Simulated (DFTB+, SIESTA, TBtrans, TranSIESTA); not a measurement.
# DFTB (mio) against a PBE, DZP reference: molecules between atomic chains

How far does the conductance move between the reference level (PBE, DZP, open boundaries) and DFTB (mio)?

How it was computed: SIESTA 5.4.2 with TranSIESTA and TBtrans: numerical atomic orbitals, PseudoDojo norm-conserving files converted to PSML, energy shift 0.01 Ry unless named, half-infinite leads by self-energies, 300 K. The conductance is the thermal mean of T(E) in units of G0 = 2e²/h for one cell. Reference: PBE, DZP, open boundaries. Compared level: DFTB+ 25.1 with libNEGF, self-consistent charges, mio-1-1 files. Both levels of a row ran on one geometry, relaxed or as built as listed.

Results:

```tsv
row	junction	relaxed	channels of the lead, reference	G (G0), reference	G (G0), DFTB (mio)	ratio	r.m.s. difference of T(E), ±0.6 eV	core-min, reference
1	phenylene between two C chains	no	2.00	0.506	0.313	0.618	0.19	0.90
2	thiophenedithiolate between two C chains	no	2.00	0.372	0.271	0.728	0.090	1.5
3	butadienedithiolate between two C chains	no	2.00	0.342	0.279	0.817	0.055	1.5
4	ethenedithiolate between two C chains	yes	2.00	0.270	0.225	0.834	0.048	1.3
5	furandithiolate between two C chains	yes	2.00	0.181	0.127	0.703	0.048	3.4
6	azulenedithiolate between two C chains	yes	2.00	0.167	0.132	0.788	0.043	3.5
7	bithiophenedithiolate between two C chains	no	2.00	0.137	0.0794	0.581	0.091	2.1
8	1,2-ethanedithiolate between two C chains	no	2.00	0.0687	0.0390	0.568	0.030	2.2
9	benzoquinonedithiolate between two C chains	yes	2.00	0.0297	0.0129	0.433	0.29	3.0
10	1,3-diethynylbenzene between two C chains	yes	2.00	0.00878	0.00199	0.227	0.0096	2.7
11	1,3-benzenedithiolate between two C chains	no	2.00	0.00690	0.00240	0.349	0.012	2.2
12	1,5-pentanedithiolate between two C chains	no	2.00	0.00540	0.00102	0.189	0.015	2.1
13	2,7-naphthalenedithiolate between two C chains	no	2.00	0.00148	5.27e−4	0.356	0.0023	1.3
```

**Answer.** 0 of the 13 junctions come within 10 % of PBE with DZP, and 8 within a factor of 2. The geometric mean of the ratios, exp of the mean of their logarithms, is exp(−0.689) = 0.502, so DFTB (mio) leans low here: 13 of 13 ratios lie on that side of 1; without the row that departs most the mean is 0.545. The largest departure in the logarithm is row 12 (1,5-pentanedithiolate between two C chains), a ratio of 0.189. For the 9 junctions whose T(E_F) is under a tenth of their lead's channels the median departure is a factor of 2.31, for the other 4 a factor of 1.30. The level serves for the order of magnitude, not for 10 %.

Caveats: DZP is a reference here, not the truth: the basis is incomplete, most of all across vacuum, semilocal functionals misplace levels, and spin-orbit coupling is left out. No row is spin-polarised. Times come from shared hosts. Of the 296 sessions of this class, the number left out whole is 172, for an early edition of the runs, faulty files, no convergence, a gapped lead or one at a band edge, G over 15 % from T(E_F), a Fermi level near vacuum, forces over 9 eV/Å or a relaxation far from its end, over 0.1 electron out of balance, couplings past the next layer or a poor join to the electrodes, a rerun that disagreed, or no guest. 89 sessions, partly the same, have records that are kept apart from joined tables.

Measured cost of this study's runs, whether or not they are used above, on shared hosts:

| program | run | level | formula | atoms | k-mesh | basis | transverse mesh | hardware | runs | wall time |
| --- | --- | --- | --- | --- | --- | --- | --- | --- | --- | --- |
| SIESTA | SCF | PBE | C | 6 | 1×1×2 | DZP | 1×1 | 1 thread of AMD EPYC 7R43 (Zen 3) | 1 | 13 s |
| TranSIESTA | SCF | PBE | H2C11 | 26 | 1×1×2 | DZP | 1×1 | 1 thread of AMD EPYC 7R43 (Zen 3) | 1 | 1.8 min |
| TBtrans | transmission | PBE | H2C11 | 26 | 1×1×2 | DZP | 1×1 | 1 thread of AMD EPYC 7R43 (Zen 3) | 1 | 12 s |
| SIESTA | SCF | PBE | C | 6 | 1×1×2 | DZP | 1×1 | 2 MPI ranks of Intel Xeon Platinum 8559C (Emerald Rapids) | 2 | 5.1 to 5.9 s each |
| TranSIESTA | SCF | PBE | H2C20S3; H10C21S2 | 25 to 33 | 1×1×2 | DZP | 1×1 | 2 MPI ranks of Intel Xeon Platinum 8559C (Emerald Rapids) | 2 | 37 to 51 s each |
| TBtrans | transmission | PBE | H2C20S3; H10C21S2 | 25 to 33 | 1×1×2 | DZP | 1×1 | 2 MPI ranks of Intel Xeon Platinum 8559C (Emerald Rapids) | 2 | 4.6 to 6 s each |
| SIESTA | SCF | PBE | C | 6 | 1×1×2 | DZP | 1×1 | 1 thread of Intel Xeon 6975P-C (Granite Rapids) | 1 | 12 s |
| TranSIESTA | SCF | PBE | H2C10S | 26 | 1×1×2 | DZP | 1×1 | 1 thread of Intel Xeon 6975P-C (Granite Rapids) | 1 | 69 s |
| TBtrans | transmission | PBE | H2C10S | 26 | 1×1×2 | DZP | 1×1 | 1 thread of Intel Xeon 6975P-C (Granite Rapids) | 1 | 8.6 s |
| SIESTA | relaxation | PBE | HC9S; H2C20S2O; H3C13S | 22 to 34 | 1×1×3 to 1×1×4 | DZP | – | 2 MPI ranks of Intel Xeon 6975P-C (Granite Rapids) | 3 | 2.5 to 9.1 min each |
| SIESTA | SCF | PBE | C | 6 | 1×1×2 | DZP | 1×1 | 2 MPI ranks of Intel Xeon 6975P-C (Granite Rapids) | 3 | 4.4 to 10 s each |
| TranSIESTA | SCF | PBE | HC9S; H2C20S2O; H3C13S | 22 to 34 | 1×1×2 | DZP | 1×1 | 2 MPI ranks of Intel Xeon 6975P-C (Granite Rapids) | 3 | 30 to 94 s each |
| TBtrans | transmission | PBE | HC9S; H2C20S2O; H3C13S | 22 to 34 | 1×1×2 | DZP | 1×1 | 2 MPI ranks of Intel Xeon 6975P-C (Granite Rapids) | 3 | 3.6 to 6.5 s each |
| SIESTA | SCF | PBE | C | 6 | 1×1×2 | DZP | 1×1 | 1 thread of Intel Xeon Platinum 8488C (Sapphire Rapids) | 2 | 15 s each |
| TranSIESTA | SCF | PBE | HC6S; H2C11S | 28 to 32 | 1×1×2 | DZP | 1×1 | 1 thread of Intel Xeon Platinum 8488C (Sapphire Rapids) | 2 | 1.8 min each |
| TBtrans | transmission | PBE | HC6S; H2C11S | 28 to 32 | 1×1×2 | DZP | 1×1 | 1 thread of Intel Xeon Platinum 8488C (Sapphire Rapids) | 2 | 8.1 to 15 s each |
| SIESTA | SCF | PBE | C | 6 | 1×1×2 | DZP | 1×1 | 1 thread of Intel Xeon Platinum 8259CL at 2.50GHz (Skylake/Cascade Lake) | 1 | 16 s |
| TranSIESTA | SCF | PBE | H2C9S | 24 | 1×1×2 | DZP | 1×1 | 1 thread of Intel Xeon Platinum 8259CL at 2.50GHz (Skylake/Cascade Lake) | 1 | 1.7 min |
| TBtrans | transmission | PBE | H2C9S | 24 | 1×1×2 | DZP | 1×1 | 1 thread of Intel Xeon Platinum 8259CL at 2.50GHz (Skylake/Cascade Lake) | 1 | 13 s |
| SIESTA | relaxation | PBE | HC11SO; H2C13 | 28 to 30 | 1×1×4 | DZP | – | 2 MPI ranks of Intel Xeon Platinum 8375C at 2.90GHz (Ice Lake) | 2 | 6.4 to 7 min each |
| SIESTA | SCF | PBE | C | 6 | 1×1×2 | DZP | 1×1 | 2 MPI ranks of Intel Xeon Platinum 8375C at 2.90GHz (Ice Lake) | 2 | 7.1 to 8.2 s each |
| TranSIESTA | SCF | PBE | HC11SO; H2C13 | 28 to 30 | 1×1×2 | DZP | 1×1 | 2 MPI ranks of Intel Xeon Platinum 8375C at 2.90GHz (Ice Lake) | 2 | 66 to 78 s each |
| TBtrans | transmission | PBE | HC11SO; H2C13 | 28 to 30 | 1×1×2 | DZP | 1×1 | 2 MPI ranks of Intel Xeon Platinum 8375C at 2.90GHz (Ice Lake) | 2 | 4.4 to 6.6 s each |
| SIESTA | SCF | PBE | C | 6 | 1×1×2 | DZP | 1×1 | 1 thread of AMD EPYC 9R45 (Zen 5) | 1 | 6.8 s |
| TranSIESTA | SCF | PBE | H3C13S | 34 | 1×1×2 | DZP | 1×1 | 1 thread of AMD EPYC 9R45 (Zen 5) | 1 | 65 s |
| TBtrans | transmission | PBE | H3C13S | 34 | 1×1×2 | DZP | 1×1 | 1 thread of AMD EPYC 9R45 (Zen 5) | 1 | 5.8 s |

Each time is that of one step. Some steps read the files of earlier runs, which need not all be listed here.

[Logs are printed without paths, hosts, clocks, repeated set-up lines and the standing remarks that a program may print on its own settings, such as how far it seeks lower states.]
